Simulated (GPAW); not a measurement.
# A GW chain in GPAW: CaBr2 (2H monolayer), part 2 of 2

Wanted: ground state, empty states, screening and self-energy for CaBr2 (2H monolayer).

GPAW 26.7.0; PBE and many-body steps on it, plane waves. Known limits of the many-body steps: not at the basis limit; no spin-orbit coupling.

So far. Step 4 (Bands along the symmetry lines): The gap is 4.203 eV, −0.014 eV from the run before at this level. Step 5 (Empty states on the mesh, 6×6×1 mesh, 361 bands): On this mesh the gap is 4.203 eV.

**6. Screening and self-energy, 6×6×1 mesh, 163 bands, screening to 48 eV**

G0W0 replaces the xc potential by the self-energy, built once from these orbitals. Only a window of levels is corrected, while the sums run over the empty bands that the input names.

This step: G0W0 on PBE, plane waves, PAW.

File run.py:

```python
import json
import numpy as np
from gpaw.mpi import world
from gpaw.response.g0w0 import G0W0

gw = G0W0('full.gpw',
    filename='gw',
    kpts=[0, 6],
    bands=(10, 14),
    ecut=48,
    nbands=163,
    truncation='2D',
    integrate_gamma='sphere',
    q0_correction=True,
    frequencies={'type': 'nonlinear', 'domega0': 0.15, 'omega2': 15.0},
    eta=0.1,
    nblocksmax=True)
gw.calculate()
res = {mode: {k: v for k, v in r.items() if k != 'sigma_eskwn'}
       for mode, r in gw.all_results.items()}

if world.rank == 0:
    with open('result.json', 'w') as f:
        json.dump(res, f, default=lambda x: x.tolist())
```

Run with:

```sh
$ mpirun -n 8 gpaw python run.py
```

Numbers of over 12 decimals in the logs are rounded to 6 here.

Output:

```text
Using integrator: PointIntegrator
NonLinearFrequencyDescriptor(from 0.000 to 87.934 eV, 172 points)
Nonperiodic BCs:  [False False  True]
Using integrator: PointIntegrator
NonLinearFrequencyDescriptor(from 0.000 to 87.934 eV, 172 points)
Nonperiodic BCs:  [False False  True]
Applying analytical 2D correction to W:
    Evaluating Gamma point contribution to W on a 23x23x1 grid
  ___  _ _ _
 |   || | | |
 | | || | | |
 |__ ||_____|
 |___|

BZ k-points: Symmetries present (total): 12

  [... matrices ...]
36 k-points: 6 x 6 x 1 Monkhorst-Pack grid + [1/12,1/12,0.000000]
7 k-points in the irreducible part of the Brillouin zone
       k-points in crystal coordinates                weights
   0:     0.00000000    0.00000000    0.00000000          1/36
   1:     0.16666667    0.00000000    0.00000000          6/36
   2:     0.33333333   -0.16666667    0.00000000          6/36
   3:     0.33333333    0.00000000    0.00000000          6/36
   4:     0.33333333    0.33333333    0.00000000          2/36
   5:     0.50000000    0.33333333    0.00000000         12/36
   6:     0.50000000    0.50000000    0.00000000          3/36

Distributing spins, k-points and bands (1 x 2 x 4) over 1 process
Number of blocks: 8

Quasi particle states:
k-points (IBZ indices): [0, 6]
Band range: (10, 14)
  [... matrices ...]
Computational parameters:
Plane wave cut-off: 48 eV
Number of bands: 163
Coulomb cutoff: 2D
Broadening: 0.1 eV

fxc modes: GW
Kernel: RPA
Using full-frequency real axis integration
Summing all q:

Calculating screened Coulomb potential
2D Coulomb truncation
NonLinearFrequencyDescriptor(from 0.000 to 87.934 eV, 172 points)
Removing empty qpoint cache files...

Calculating chi0 body with:
    Ground state adapter containing:
    Number of spins: 1
    Number of kpoints: 36
    Number of irreducible kpoints: 7
    Number of completely occupied states: 12
    Number of partially occupied states: 12
    Occupied states memory: 5.81396484375 M / cpu

    Linear response parametrization:
    q_c: [1.3877787807814457e-17, 1.3877787807814457e-17, 0.0]
    Number of frequency points: 172
    Planewave cutoff: 48.0
    Number of bands: 163
    Number of planewaves: 179
    Broadening (eta): 0.1
    comm.size: 8
    kncomm.size: 1
    blockcomm.size: 8

    Memory estimate of potentially large arrays:
        chi0_wGG: 10.511497 M / cpu
Integrating chi0 body.

Symmetries of q_c:
    Direct symmetries (Uq -> q): 12
    Indirect symmetries (TUq -> q): 12
In total 24 allowed symmetries.

  [... matrices ...]
7 groups of equivalent kpoints. 80.555556% reduction.

Integral kind: spectral function
Integrating chi0 head and wings.

Symmetries of q_c:
    Direct symmetries (Uq -> q): 12
    Indirect symmetries (TUq -> q): 12
In total 24 allowed symmetries.

  [... matrices ...]
7 groups of equivalent kpoints. 80.555556% reduction.

Integral kind: spectral function wings

Calculating chi0 body with:
    Ground state adapter containing:
    Number of spins: 1
    Number of kpoints: 36
    Number of irreducible kpoints: 7
    Number of completely occupied states: 12
    Number of partially occupied states: 12
[... the further q-points ...]

Results:
f:      Occupation numbers
eps:     KS-eigenvalues [eV]
vxc:     KS vxc [eV]
exx:     Exact exchange [eV]
sigma:   Self-energies [eV]
dsigma:  Self-energy derivatives
Z:       Renormalization factors
qp:      QP-energies [eV]

k-point 0 (0): (0.000, 0.000, 0.000)                GW
band       f     eps     vxc     exx   sigma  dsigma       Z      qp
                                                                   GW
  10   1.000  -4.002 -15.957 -19.518   1.783  -0.239   0.807  -5.438
  11   1.000  -3.998 -15.188 -18.986   1.815  -0.260   0.794  -5.572
  12   0.000   0.791  -8.783  -5.062  -2.558  -0.174   0.852   1.782
  13   0.000   1.472 -13.957  -7.342  -3.436  -0.227   0.815   4.062

k-point 1 (6): (0.500, 0.500, 0.000)                GW
band       f     eps     vxc     exx   sigma  dsigma       Z      qp
                                                                   GW
  10   1.000  -4.448 -15.434 -19.263   1.878  -0.256   0.796  -6.001
  11   1.000  -3.895 -15.644 -19.346   1.812  -0.246   0.803  -5.412
  12   0.000   0.308 -10.946  -5.688  -3.030  -0.194   0.838   2.174
  13   0.000   2.290 -14.298  -7.779  -3.311  -0.241   0.806   4.874
```

Run time: 47 s. Hardware: 8 MPI ranks of Arm Neoverse V1, shared host; peak memory 2.9 GiB.

Numbers from this step:

```yaml
g0w0_gap_on_the_points_computed: 7.194 eV
least_direct_g0w0_gap_on_the_computed_points: 7.220 eV
z_at_the_valence_top: 0.8028
z_at_the_conduction_bottom: 0.8518
starting_gap_on_the_mesh: 4.203 eV
k_of_the_valence_top: 0.5, 0.5, 0
k_of_the_conduction_bottom: 0, 0, 0
```

The gap on the mesh goes from 4.20 eV to 7.19 eV, a correction of +2.99 eV.

Limits: finite bands, cutoff and mesh; no spin-orbit coupling. v1 is the top filled band, c1 the lowest empty one. Levels before and after the correction, in eV, zero at the valence-band top of each column:

```tsv
	conduction bottom	valence top
Kohn-Sham	4.20	0.00
G0W0	7.19	0.00
```

```tsv
	level	energy (eV)
Kohn-Sham	Γ v2	-0.107
Kohn-Sham	Γ v1	-0.103
Kohn-Sham	Γ c1	4.686
Kohn-Sham	Γ c2	5.367
Kohn-Sham	(0.5 0.5 0) v2	-0.553
Kohn-Sham	(0.5 0.5 0) v1	0.000
Kohn-Sham	(0.5 0.5 0) c1	4.203
Kohn-Sham	(0.5 0.5 0) c2	6.185
G0W0	Γ v2	-0.025
G0W0	Γ v1	-0.160
G0W0	Γ c1	7.194
G0W0	Γ c2	9.474
G0W0	(0.5 0.5 0) v2	-0.589
G0W0	(0.5 0.5 0) v1	0.000
G0W0	(0.5 0.5 0) c1	7.587
G0W0	(0.5 0.5 0) c2	10.287
```

**7. Where the time went**

Times are wall times on the hardware named with each run, good to a factor of about two.

```tsv
step	time	share	memory (GiB)
relaxation	34 s	16 %	1.7
ground state	7.8 s	4 %	1.3
bands along the symmetry lines	11 s	5 %	1.4
empty states on the mesh	1.8 min	51 %	11
screening and self-energy	47 s	23 %	2.9
```

**8. Outcome**

```yaml
pbe_gap: 4.20 eV, indirect (only 1 meV under the direct gap)
g0w0_gap_on_the_mesh: 7.19 eV
gw_settings: 6×6×1 mesh, 163 bands, screening to 48 eV, full frequency, Hilbert transform
known_limits: not at the basis limit; no spin-orbit coupling
```

**Reading.** G0W0 moves the gap on the mesh from 4.20 eV to 7.19 eV (+2.99 eV), with Z of 0.80 and 0.85 at the edges. Only 2 of the mesh's irreducible points were corrected, so a valley elsewhere could overtake. The dearest step here is «empty states on the mesh». Bands and cutoff are finite, so the gap is not at the basis limit. The miss can reach some tenths of an eV and take either sign; the mesh is an error of its own. These stock PAW sets were not made for GW; the filled d or f shell of Br lies in the frozen core, which bears on start and correction. In the G0W0 run levels were corrected at 2 k points alone, so a gap called «on the mesh» is the least over those, and an edge elsewhere would be missed. The many-body steps are scalar-relativistic: spin-orbit coupling is not in them.

[Paths, hosts, dates, memory and timing lines, banners, echoed tables and standing remarks are left out of the program output.]

[Logs are printed without paths, hosts, clocks, repeated set-up lines and the standing remarks that a program may print on its own settings, such as how far it seeks lower states.]

[Runs of the session that timed out or met a known fault of the program may be left out.]

[Hosts, paths, dates, database ids (printed as entryN), source tags and the programs' standing remarks are cut or masked in the printed files.]
